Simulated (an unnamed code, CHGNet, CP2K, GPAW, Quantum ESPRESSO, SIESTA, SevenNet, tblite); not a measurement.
# From one method to another: forces in random cubic perovskite-type alloy of BaTiO3 and PbTiO3 (40 atoms)

Cubic perovskite-type BaTiO3, 2 x 2 x 2 conventional cells, 4 of 8 Ba sites given to Pb at random (x = 0.500), lattice by Vegard's rule (cell 3.985, 3.985, 3.985, 90, 90, 90); not relaxed, displaced by a Gaussian of 0.02 Å. Then every atom was moved at random, 0.03 Å r.m.s. a Cartesian component.

Two calculations on one geometry. First: Kohn-Sham DFT, PBE, PAW, plane waves (unnamed code; cutoff 420 eV, Γ point, fermi-dirac smearing of 0.05 eV; PAW set soft_2). Second: Kohn-Sham DFT, PBE, GTH-PBE pseudopotentials, Gaussian and plane waves, TZVP-MOLOPT (UZH set), diagonalisation; TZVP-UZH; 800/50 Ry; levels smeared at 580 K (CP2K 2026.2; Γ point).

Cell vectors (Å):

```
7.970 0.000 0.000
0.000 7.970 0.000
0.000 0.000 7.970
```

Atom, position (Å) and force of the first calculation (eV/Å):

```
1 Pb 7.925 7.953 0.044 0.062 -0.204 -0.104
2 Ti 2.097 1.992 1.998 -0.185 -1.756 -0.029
3 O 2.041 2.022 7.907 -0.555 -0.110 0.669
4 O 0.017 1.936 2.038 -1.179 0.534 -0.072
5 O 2.028 0.043 2.047 -0.241 -0.179 -0.235
6 Pb 7.914 7.904 4.056 0.435 0.565 -0.231
7 Ti 1.958 1.984 5.974 0.899 -0.219 0.003
8 O 2.018 1.925 4.009 -0.302 0.481 -0.606
9 O 7.941 1.950 5.931 -0.312 -0.066 0.037
10 O 2.013 7.884 5.978 -0.445 -0.174 -0.084
11 Ba 0.004 4.003 7.967 -0.139 -0.207 -0.029
12 Ti 1.965 5.934 1.967 -0.390 0.346 -0.101
13 O 2.007 5.991 7.937 0.342 -0.253 1.102
14 O 7.940 5.974 1.973 0.653 0.122 0.110
15 O 2.022 4.010 1.999 -0.464 0.206 0.077
16 Pb 7.938 4.001 3.978 0.262 -0.551 0.045
17 Ti 1.896 5.945 5.941 -0.058 1.238 -0.360
18 O 2.062 5.910 3.975 -0.196 0.159 -0.323
19 O 7.931 5.960 5.993 0.769 -0.253 -0.160
20 O 1.912 3.947 5.942 0.066 0.119 0.044
21 Pb 3.995 7.936 0.013 -0.231 -0.315 -0.438
22 Ti 6.058 1.928 1.928 1.922 -1.114 -0.185
23 O 6.052 2.018 0.009 -0.522 0.075 0.681
24 O 3.948 1.975 1.949 0.119 0.256 0.219
25 O 6.013 7.957 1.982 -0.490 0.769 0.006
26 Ba 4.004 0.006 3.984 -0.401 -0.116 0.262
27 Ti 6.021 1.969 5.966 0.263 -0.436 -1.178
28 O 5.976 1.975 4.038 -0.272 0.346 -0.153
29 O 3.918 1.938 5.922 0.482 -0.074 0.290
30 O 6.060 7.933 6.051 -0.368 0.579 0.151
31 Ba 3.952 3.970 7.944 0.347 0.223 -0.335
32 Ti 5.972 5.903 2.043 -0.378 -0.765 -1.274
33 O 6.013 5.966 7.941 0.136 0.404 0.744
34 O 3.995 5.947 2.017 0.417 0.398 -0.203
35 O 5.955 3.962 1.939 -0.098 0.626 0.533
36 Ba 3.953 3.977 3.954 0.142 -0.261 0.548
37 Ti 5.968 5.945 5.930 -1.438 -0.199 0.928
38 O 6.039 6.024 4.000 0.152 0.042 -0.492
39 O 3.962 5.967 5.951 0.964 -0.137 0.130
40 O 5.931 3.976 6.026 0.231 -0.101 0.011
```

**Question.** What forces does the second calculation give?

Atom and force (eV/Å):

```
1 0.116 -0.205 -0.121
2 -0.208 -1.775 -0.037
3 -0.564 -0.161 0.696
4 -1.205 0.554 -0.056
5 -0.289 -0.151 -0.220
6 0.492 0.602 -0.282
7 0.922 -0.219 0.010
8 -0.360 0.497 -0.596
9 -0.314 -0.072 0.033
10 -0.458 -0.179 -0.092
11 -0.132 -0.230 -0.022
12 -0.400 0.355 -0.113
13 0.351 -0.239 1.114
14 0.661 0.123 0.109
15 -0.519 0.218 0.105
16 0.270 -0.583 0.038
17 -0.051 1.250 -0.360
18 -0.199 0.163 -0.366
19 0.756 -0.237 -0.148
20 0.060 0.145 0.056
21 -0.227 -0.312 -0.457
22 1.946 -1.120 -0.166
23 -0.544 0.050 0.668
24 0.155 0.247 0.215
25 -0.482 0.795 0.022
26 -0.391 -0.143 0.268
27 0.239 -0.438 -1.199
28 -0.289 0.351 -0.180
29 0.471 -0.057 0.286
30 -0.367 0.572 0.162
31 0.367 0.237 -0.342
32 -0.406 -0.790 -1.302
33 0.149 0.416 0.760
34 0.443 0.441 -0.239
35 -0.081 0.603 0.568
36 0.183 -0.281 0.578
37 -1.497 -0.211 0.939
38 0.127 0.039 -0.476
39 0.957 -0.135 0.172
40 0.235 -0.130 -0.005
```

The two sets differ by 22.9 meV/Å r.m.s., 4.4 % of the r.m.s. force of the unnamed-code run. The electronic-structure runs sample only Γ, in a cell whose shortest periodic width is 8 Å.

Wall times of the underlying runs (PBE, BaTi2PbO6, 40 atoms, k-mesh 1×1×1), on shared hosts:

| program | run | cutoff | basis | hardware | wall time |
| --- | --- | --- | --- | --- | --- |
| unnamed code | SCF | 420 eV | – | 8 threads of Arm Neoverse V2 | 2.6 s |

[Logs are printed without paths, hosts, clocks, repeated set-up lines and the standing remarks that a program may print on its own settings, such as how far it seeks lower states.]

[Hosts, paths, dates, database ids (printed as entryN), source tags and the programs' standing remarks are cut or masked in the printed files.]

[This study's Quantum ESPRESSO runs used version 7.5.]
